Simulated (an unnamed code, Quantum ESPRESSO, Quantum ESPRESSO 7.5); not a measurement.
## honeycomb SbBi, 1 layer: biaxial strain by an ASE script

How do the band edges of honeycomb SbBi, 1 layer move against the vacuum when the sheet is stretched?

Method: plane-wave DFT, PBE, GBRV ultrasoft pseudopotentials (geometry by the unnamed code with PAW datasets; geometry under PBE), in Quantum ESPRESSO 7.5.

## 1. Set-up

The cell holds 2 atoms: 1 Bi and 1 Sb. Cell: a = 4.240 Å, b = 4.240 Å, c = 16.690 Å, α = 90.0°, β = 90.0°, γ = 120.0°. It derives from SbBi. Vacuum lies along c.

This sheet is a model structure: its symmetry is held, and its stability is not tested here.

## 2. Relaxation with the unnamed code

The geometry comes first, from a plane-wave PAW code, so that the later runs on this slab share one structure.

Contents of input.yaml:

```yaml
crystal:
  lattice:
    - [4.24, 0.0, 0.0]
    - [-2.12, 3.671947712, 0.0]
    - [0.0, 0.0, 16.69]
  atoms:
    - { symbol: Bi, position: [0.6666666667, 0.3333333333, 0.4493708808] }
    - { symbol: Sb, position: [0.3333333333, 0.6666666667, 0.5506291192] }
kpoints:
  mp_grid: { grid: [6, 6, 1] }
hamiltonian:
  xc: pbe
scf:
  occupations: { method: fermi_dirac, width: 0.05 }
  convergence: { dr2_threshold: 1.0e-08 }
efield:
  axis: 3
  dipole_correction: true
  ramp_position: 0.97
  ramp_width: 0.04
relax:
  f_tol: 0.01
  cell: { fix: [c, alpha, beta] }
output:
  write_potential: true
  write_density: true
  volumetric_format: npy
```

Launch:

```bash
> dft run input.yaml --threads 2 --pin off --max-ram 4096MiB --backend cpu --events-out ev --progress --plain --runs-dir out
```

Numbers of over 12 decimals in the logs are rounded to 6 here.

The program printed:

```text
Warning: relax.cell: scf.convergence.dr2_threshold = 1e-8 eV is looser than the 2e-10 eV advised for a relaxation that steers and ends on the stress (1e-10 eV for each atom of the cell: 2). What an SCF threshold leaves in a stress goes as its square root, and in the free energy as the threshold itself, and one threshold admits the most on a small cell: [figures from the program's tests cut] Set scf.convergence.dr2_threshold to 2e-10 eV or tighter. The threshold is an SCF's pass mark: one that does not reach it within its budget of iterations ends unconverged, or closes short of it on a stop that the run arms, and scf.convergence.dr2_threshold's page says what that costs each kind of run
Engine: dft, x86_64-unknown-linux-gnu
Pseudopotentials: kind: paw
Pseudopotential: Bi, paw, valence charge 15, recommended cutoff 420 eV (normal), Bi.paw
Pseudopotential: Sb, paw, valence charge 15, recommended cutoff 420 eV (normal), Sb.paw
Functional definition: PBE
  parameter kappa = 0.804
  parameter beta = 0.066725
  exchange = pbe_x(kappa = kappa, mu = beta*pi^2/3)
  correlation = pbe_c(beta = beta)
Crystal: 2 atoms, lattice volume = 259.848 Å³
Basis set: ecut = 420 eV, 5065 PW (Γ), exchange–correlation on 60×60×240 points (8 copies of the dense FFT grid, shifted against one another)
Bands: 19, of which v1, the nominal top of the filled ones, is band 15 counted from 1 (14 counted from 0)
Symmetry: 6 space group operations
Space group: P3m1 (ITA 156), of the structure as read, at distance tolerance 6.4e-5 Å
k-points: 7 of 36 (time reversal used)
Non-local potential: Bi, projectors of the file, l = 0: 2, l = 1: 2, l = 2: 2, l = 3: 2
Non-local potential: Sb, projectors of the file, l = 0: 2, l = 1: 2, l = 2: 2, l = 3: 2
PAW form: soft (Blöchl's): semilocal exchange-correlation on the pseudo side does not see the compensation charge
PAW one-centre angular grid: Bi, 590 points (default); XC on 64 Gauss nodes
PAW one-centre angular grid: Sb, 590 points (default); XC on 64 Gauss nodes
Initial density: superposition of atomic densities (neutral atoms: chi_scale 0, normalization atom), corrected by the library's trained network
Initial wavefunctions: pseudopotential atomic-orbital guess
Functional: x = pbe(κ = 0.804, μ = 0.219515), c = pbe(β = 0.066725)
SCF iter   1: F=—  HF=-18880.814515 eV  |F-HF|=—  |Δ(HF+E_count)|=         —  Δρ=9.19e-4  dr2=1.78e-2  ethr=1.77e-3  p=-0.020 e·Å  D=-1.38e-2 V/Å  ΔV_dip=0.23 eV  dr2_dipole=7.19e-3  V_vac-E_F(+/−)=4.16/3.93 eV  ⟨swp⟩=7.0  Hψ=780  notcnv=0
efield: sawtooth ramp at fractional position 0.9700 (set: `efield.ramp_position`, or a place that a band, a saddle search or an elastic batch's reference lends), width 0.0400; the density the first Hamiltonian is built on has a dipole p = -0.020 e·Å; the dipole correction subtracts the counter field D = -1.38e-2 V/Å, which shifts the + side's vacuum level by +0.23 eV against the − side's; the planar-averaged density in the ramp window peaks in size at 4.3e-5 e/Å³
preconditioner: auto → Resta (q_TF=auto, 1.904 Å⁻¹)  ε∞=1.8  [insulator: Δε(μ)=1.001 eV  Ē_g=7.921 eV  σ=0.050 eV  W_gap=1.00  n_scr=40 (ndim 8)  ℏωp=7.3 eV  f_vac=0.660  D(μ)=0.00/eV (n_scr^D=0)  ε∞_Penn≈1.8  vacuum switching on, ρ_ref=4.6e-3 e/Å³]
SCF iter   2: F=—  HF=-18880.820214 eV  |F-HF|=—  |Δ(HF+E_count)|=   5.70e-3  Δρ=1.60e-3  dr2=5.80e-2  ethr=5.93e-5  p=-0.061 e·Å  D=-4.27e-2 V/Å  ΔV_dip=0.71 eV  dr2_dipole=1.39e-2  V_vac-E_F(+/−)=4.36/3.65 eV  ⟨swp⟩=3.9  Hψ=336  notcnv=0
SCF iter   3: F=—  HF=-18880.813452 eV  |F-HF|=—  |Δ(HF+E_count)|=   6.76e-3  Δρ=3.64e-4  dr2=1.19e-3  ethr=5.93e-5  p=-0.040 e·Å  D=-2.77e-2 V/Å  ΔV_dip=0.46 eV  dr2_dipole=4.16e-4  V_vac-E_F(+/−)=4.23/3.76 eV  ⟨swp⟩=2.9  Hψ=183  notcnv=0
SCF iter   4: F=—  HF=-18880.813909 eV  |F-HF|=—  |Δ(HF+E_count)|=   4.58e-4  Δρ=1.45e-4  dr2=6.14e-5  ethr=3.96e-6  p=-0.049 e·Å  D=-3.38e-2 V/Å  ΔV_dip=0.56 eV  dr2_dipole=2.80e-6  V_vac-E_F(+/−)=4.24/3.68 eV  ⟨swp⟩=3.0  Hψ=248  notcnv=0
SCF iter   5: F=—  HF=-18880.813910 eV  |F-HF|=—  |Δ(HF+E_count)|=   8.76e-7  Δρ=5.08e-5  dr2=8.47e-6  ethr=2.05e-7  p=-0.049 e·Å  D=-3.43e-2 V/Å  ΔV_dip=0.57 eV  dr2_dipole=4.04e-9  V_vac-E_F(+/−)=4.25/3.67 eV  ⟨swp⟩=2.0  Hψ=245  notcnv=0
SCF iter   6: F=—  HF=-18880.813810 eV  |F-HF|=—  |Δ(HF+E_count)|=   1.00e-4  Δρ=1.19e-5  dr2=5.48e-7  ethr=2.82e-8  p=-0.049 e·Å  D=-3.44e-2 V/Å  ΔV_dip=0.57 eV  dr2_dipole=3.33e-8  V_vac-E_F(+/−)=4.25/3.67 eV  ⟨swp⟩=2.0  Hψ=239  notcnv=0
SCF iter   7: F=—  HF=-18880.813810 eV  |F-HF|=—  |Δ(HF+E_count)|=   3.82e-7  Δρ=3.78e-6  dr2=6.55e-8  ethr=1.83e-9  p=-0.049 e·Å  D=-3.44e-2 V/Å  ΔV_dip=0.57 eV  dr2_dipole=6.84e-10  V_vac-E_F(+/−)=4.25/3.67 eV  ⟨swp⟩=2.0  Hψ=239  notcnv=0
SCF iter   8: F=-18880.813810 eV  HF=-18880.813810 eV  |F-HF|=4.51e-9  |Δ(HF+E_count)|=   2.74e-8  Δρ=9.59e-7  dr2=2.00e-9  ethr=3.33e-11  p=-0.049 e·Å  D=-3.44e-2 V/Å  ΔV_dip=0.57 eV  dr2_dipole=4.59e-12  V_vac-E_F(+/−)=4.25/3.67 eV  ⟨swp⟩=10.3  Hψ=908  notcnv=0
SCF 1 converged in 8 iterations: F = -18880.813810 eV  dr2 = 2.00e-9
  greatest PAW one-centre occupation: 0.996 electrons in one spin orbital (limit 2), on the Sb atom at site 1 (counted from 0), in its partial waves of l = 2
relax step   1: F+E_penalty+E_count = -18880.81381026 eV  Δ(F+E_penalty+E_count) = +0.000e0 eV  max|allowed force component| = 1.071e-1 eV/Å  Δτ_max = 0.0000 Å  P = -0.045 GPa  Ω = 259.848 Å³  fix = [c, alpha, beta]  reactions: c -0.112 GPa  (8 SCF iters, accepted)
Crystal: 2 atoms, lattice volume = 261.210 Å³
Basis set: ecut = 420 eV, 5101 PW (Γ), exchange–correlation on 60×60×240 points (8 copies of the dense FFT grid, shifted against one another)
Initial density: handed on by an earlier stage of this run
Initial wavefunctions: those handed on with the density
iter 1 solved again at ethr=5.08e-6 eV; its pass at ethr=3.10e-3 eV (dr2=1.52e-3 eV) is discarded
SCF iter   1: F=—  HF=-18880.812367 eV  |F-HF|=—  |Δ(HF+E_count)|=         —  Δρ=5.82e-4  dr2=1.64e-3  ethr=5.08e-6  p=-0.050 e·Å  D=-3.44e-2 V/Å  ΔV_dip=0.57 eV  dr2_dipole=9.69e-6  V_vac-E_F(+/−)=4.34/3.77 eV  ⟨swp⟩=2.3  Hψ=888  notcnv=0
[...]
SCF iter   2: F=—  HF=-18880.814747 eV  |F-HF|=—  |Δ(HF+E_count)|=   2.01e-4  Δρ=2.01e-4  dr2=1.23e-4  ethr=2.13e-6  p=-0.049 e·Å  D=-3.41e-2 V/Å  ΔV_dip=0.57 eV  dr2_dipole=1.30e-5  V_vac-E_F(+/−)=4.31/3.74 eV  ⟨swp⟩=3.0  Hψ=243  notcnv=0
SCF iter   3: F=—  HF=-18880.814761 eV  |F-HF|=—  |Δ(HF+E_count)|=   1.47e-5  Δρ=1.29e-4  dr2=3.01e-4  ethr=4.12e-7  p=-0.051 e·Å  D=-3.56e-2 V/Å  ΔV_dip=0.59 eV  dr2_dipole=8.28e-5  V_vac-E_F(+/−)=4.31/3.72 eV  ⟨swp⟩=3.0  Hψ=213  notcnv=0  recentre
SCF iter   4: F=—  HF=-18880.814720 eV  |F-HF|=—  |Δ(HF+E_count)|=   4.13e-5  Δρ=5.60e-5  dr2=1.35e-5  ethr=4.12e-7  p=-0.050 e·Å  D=-3.44e-2 V/Å  ΔV_dip=0.57 eV  dr2_dipole=2.58e-6  V_vac-E_F(+/−)=4.30/3.73 eV  ⟨swp⟩=2.0  Hψ=147  notcnv=0
SCF iter   5: F=—  HF=-18880.814709 eV  |F-HF|=—  |Δ(HF+E_count)|=   1.09e-5  Δρ=8.54e-6  dr2=1.95e-7  ethr=4.50e-8  p=-0.050 e·Å  D=-3.46e-2 V/Å  ΔV_dip=0.58 eV  dr2_dipole=1.65e-9  V_vac-E_F(+/−)=4.30/3.72 eV  ⟨swp⟩=1.6  Hψ=137  notcnv=0
SCF iter   6: F=—  HF=-18880.814608 eV  |F-HF|=—  |Δ(HF+E_count)|=   1.01e-4  Δρ=2.05e-6  dr2=1.35e-8  ethr=6.51e-10  p=-0.050 e·Å  D=-3.46e-2 V/Å  ΔV_dip=0.58 eV  dr2_dipole=1.63e-9  V_vac-E_F(+/−)=4.30/3.72 eV  ⟨swp⟩=3.0  Hψ=253  notcnv=0
SCF iter   7: F=-18880.814608 eV  HF=-18880.814608 eV  |F-HF|=2.76e-10  |Δ(HF+E_count)|=   5.02e-9  Δρ=3.07e-7  dr2=3.45e-10  ethr=3.33e-11  p=-0.050 e·Å  D=-3.46e-2 V/Å  ΔV_dip=0.58 eV  dr2_dipole=1.43e-12  V_vac-E_F(+/−)=4.30/3.72 eV  ⟨swp⟩=8.9  Hψ=823  notcnv=0
SCF 3 converged in 7 iterations: F = -18880.814608 eV  dr2 = 3.45e-10
relax step   3: F+E_penalty+E_count = -18880.81460829 eV  Δ(F+E_penalty+E_count) = -7.980e-4 eV  max|allowed force component| = 1.777e-3 eV/Å  Δτ_max = 0.0079 Å  P = +0.009 GPa  Ω = 260.592 Å³  energy of the carried Pulay correction = -3.549e-5 eV  fix = [c, alpha, beta]  reactions: c +0.002 GPa  (7 SCF iters, accepted)
Initial wavefunctions: pseudopotential atomic-orbital guess (no wavefunctions were taken with the density)
iter 1 solved again at ethr=4.75e-7 eV; its pass at ethr=3.10e-3 eV (dr2=1.42e-4 eV) is discarded
SCF iter   1: F=—  HF=-18880.814654 eV  |F-HF|=—  |Δ(HF+E_count)|=         —  Δρ=1.06e-5  dr2=1.31e-8  ethr=4.75e-7  p=-0.050 e·Å  D=-3.46e-2 V/Å  ΔV_dip=0.58 eV  dr2_dipole=1.13e-12  V_vac-E_F(+/−)=4.30/3.72 eV  ⟨swp⟩=3.3  Hψ=1150  notcnv=0
efield: sawtooth ramp at fractional position 0.9700 (set: `efield.ramp_position`, or a place that a band, a saddle search or an elastic batch's reference lends), width 0.0400; the density the first Hamiltonian is built on has a dipole p = -0.050 e·Å; the dipole correction subtracts the counter field D = -3.46e-2 V/Å, which shifts the + side's vacuum level by +0.58 eV against the − side's; the planar-averaged density in the ramp window peaks in size at 2.2e-6 e/Å³
eigensolver tolerance schedule: the retry pair's looser diagonalisation over-reported the residual by 10884.42 of it (diagonalisation noise at an unbounded share of the residual, at the tolerance the schedule requests for it); recorded, not acted on — ethr = c·dr2/N_el stays at c = 1.0e-1
preconditioner: auto → Resta (q_TF=auto, 1.903 Å⁻¹)  ε∞=1.8  [insulator: Δε(μ)=0.975 eV  Ē_g=7.923 eV  σ=0.050 eV  W_gap=1.00  n_scr=40 (ndim 8)  ℏωp=7.3 eV  f_vac=0.659  D(μ)=0.00/eV (n_scr^D=0)  ε∞_Penn≈1.8  vacuum switching on, ρ_ref=4.6e-3 e/Å³]
SCF iter   2: F=—  HF=-18880.814605 eV  |F-HF|=—  |Δ(HF+E_count)|=   4.85e-5  Δρ=5.38e-6  dr2=5.40e-9  ethr=3.33e-11  p=-0.050 e·Å  D=-3.46e-2 V/Å  ΔV_dip=0.58 eV  dr2_dipole=1.96e-10  V_vac-E_F(+/−)=4.30/3.72 eV  ⟨swp⟩=11.0  Hψ=1265  notcnv=0
SCF iter   3: F=-18880.814641 eV  HF=-18880.814624 eV  |F-HF|=1.71e-5  |Δ(HF+E_count)|=   1.86e-5  Δρ=3.31e-6  dr2=3.19e-9  ethr=1.80e-11  p=-0.050 e·Å  D=-3.46e-2 V/Å  ΔV_dip=0.58 eV  dr2_dipole=6.60e-10  V_vac-E_F(+/−)=4.30/3.72 eV  ⟨swp⟩=8.4  Hψ=941  notcnv=0
SCF 4 converged in 3 iterations: F = -18880.814641 eV  dr2 = 3.19e-9
relax step   4: F+E_penalty+E_count = -18880.81464087 eV  Δ(F+E_penalty+E_count) = -3.258e-5 eV  max|allowed force component| = 1.762e-3 eV/Å  Δτ_max = 0.0000 Å  P = +0.009 GPa  Ω = 260.592 Å³  fix = [c, alpha, beta]  reactions: c +0.002 GPa  stress off target by 1.20e-2 GPa on what of the cell is left free  SCF on the basis re-selected at this cell (its energy is not comparable with the rows above)  (3 SCF iters)
basis re-selected at this cell: Δ(F+E_penalty+E_count) = -3.258e-5 eV, ΔP = -0.000 GPa vs the last step (what re-selecting the basis moved, of the pressure what is left beyond the Pulay correction that the steps carried, after the strain that the cell walked since its last selection, with what the two solves' SCF thresholds leave and, on support functions, any second-order correction that the steps lacked; it is no m [...]
WARN: The output density's exchange-correlation potential varies sharply where the density is thin. Do not read a vacuum level from v_tot or v_xc, or from such a field of the output density. On a cell that repeats whose density bears no net charge and no dipole along the vacuum's axis use v_es (v_loc + v_h of the components); under efield.dipole_correction with no amplitude use v_es + v_field, which holds any externa [...]
SCF converged after 3 iterations
Free energy (F): -18880.814641 eV
Harris-Foulkes:  -18880.814624 eV  (|F-HF|=1.71e-5)
Internal energy: -18880.814636 eV  (E = F + TS)
E sigma→0 (E₀):  -18880.814638 eV
Entropy (-TS):   -0.000005 eV (-0.003 meV/atom)
Fermi energy:    -0.502842 eV
Dipole field:    D = -0.034550 V/Å  (p = -0.049756 e·Å, saw-weighted, corrected)
Work function:   Φ+ = 4.3003 eV   Φ− = 3.7237 eV
Levels:          The Fermi level and band energies are counted from a zero that moves with the ramp; work functions are not
--- Per-component energies (eV) ---
  E_band       = -584.941751
  E_kinetic    = 508.250359
  E_local      = -12486.994645  (includes V_loc(G=0)·N_el)
  E_nonlocal   = 921.285663
  E_hartree    = 5745.629141
  E_xc         = -288.326525
  E_vxc        = -238.526932  (∫ρ·V_xc dr)
  E_paw        = -15238.523991  (= ΣΔE_a)
  E_vpaw       = -780.388862  (= ΣTr[D̂ρ^β])
  E_aug_tail   = -0.000437  (compensation charges beyond the density's cutoff)
  E_efield     = 0.000860  (sawtooth field / dipole correction)
  E_vefield    = 0.174712  (∫n·V_field dr)
  E_ewald      = 1957.864940
  E_smearing   = -0.000005  (= −TS)
  E_closure    = -0.000000  (closes the sum)
  Σ components = -18880.814641   (vs F -18880.814641, Δ=0.00e0)
--- Forces (eV/Å), atoms counted from 1 ---
  atom   1  Bi     0.00000000    -0.00000000    -0.00176426
  atom   2  Sb     0.00000000     0.00000000     0.00176035
  max |Σ_I F_I| component: 3.91e-6 eV/Å
--- Stress (GPa, compression-positive) ---
        0.011994      -0.000000       0.000000
       -0.000000       0.011994      -0.000000
        0.000000      -0.000000       0.001725
  P = ⅓ Tr σ = 0.0086 GPa (0.086 kbar)
--- Band table (eV; the first three rows and the last of 7) ---
  k-point 0: bands = [... 11 lower, -8.1421, -1.6230, -1.0050, -1.0050, -0.0297, 1.6806, 1.6806, 2.8953]
  k-point 1: bands = [... 11 lower, -8.2133, -2.7070, -1.5677, -1.5101, 0.5038, 1.8327, 2.1051, 3.2444]
  k-point 2: bands = [... 11 lower, -8.6704, -3.8613, -2.1959, -1.9687, 0.1660, 1.9153, 2.3943, 3.9104]
  k-point 6: bands = [... 11 lower, -9.3878, -4.2677, -2.9168, -2.7752, 0.5149, 2.3147, 2.3405, 5.3441]
--- Relaxed structure (3 steps of the walk, 2 accepted, 1 SCFs on fresh bases) ---
  F+E_penalty+E_count = -18880.81464087 eV   max|allowed force component| = 1.762e-3 eV/Å   (the final SCF, on the basis selected at the relaxed cell)
  cell:  # Å, volume = 260.5918 Å³
    - [4.246067, 0, 0]
    - [-2.123034, 3.677202, 0]
    - [0, 0, 16.69]
  atoms:
    - { symbol: Bi, position: [0.666667, 0.333333, 0.449844] }
    - { symbol: Sb, position: [0.333333, 0.666667, 0.550156] }
```

The job ended after 5.4 s (2 threads of Intel Xeon Platinum 8488C (Sapphire Rapids), shared host; peak memory 0.5 GiB).

Relaxation path:

```tsv
step	energy less that of the first step (eV)	largest force component (eV/Å)	pressure (GPa)	volume (Å³)
1	0.0000	0.1071	-0.04	259.85
2	0.0021	0.2170	0.14	261.21
3	-0.0008	0.0018	0.01	260.59
4*	-0.0008	0.0018	0.01	260.59
```

Relaxation steps marked * repeat the geometry before them on a plane-wave basis chosen anew for their cell, so energy and pressure can jump there. Relaxation step 2 was tried and not accepted.

Forces are held to the 6 operations that the run works with; a distortion that breaks them can't arise in this run.

```tsv
cell as run	before	after	change
a (Å)	4.240	4.246	+0.1 %
b (Å)	4.240	4.246	+0.1 %
```

The relaxed structure:

```xyz
2
Lattice="4.2461 0.0000 0.0000 -2.1230 3.6772 0.0000 0.0000 0.0000 16.6900" Properties=species:S:1:pos:R:3
Bi    2.1230    1.2257    7.5079
Sb    0.0000    2.4515    9.1821
```

Numbers from this step:

* free energy: -18880.8146 eV
* Fermi energy: -0.5028 eV
* gap by band count: 0.9753 eV
* symmetry operations: 6
* dipole along the normal: -0.04976 e·Å
* vacuum level at the upper face over a Fermi level inside the gap: 4.300 eV
* vacuum level at the lower face over a Fermi level inside the gap: 3.724 eV

(Part 1 of 2 ends here.)

[Logs are printed without paths, hosts, clocks, repeated set-up lines and the standing remarks that a program may print on its own settings, such as how far it seeks lower states.]

[Hosts, paths, dates, database ids (printed as entryN), source tags and the programs' standing remarks are cut or masked in the printed files.]

[Maps of the electrostatic potential energy from the unnamed code leave out the sawtooth potential of an applied field or a dipole correction, so their vacuum need not be flat; planar profiles and work functions include it.]
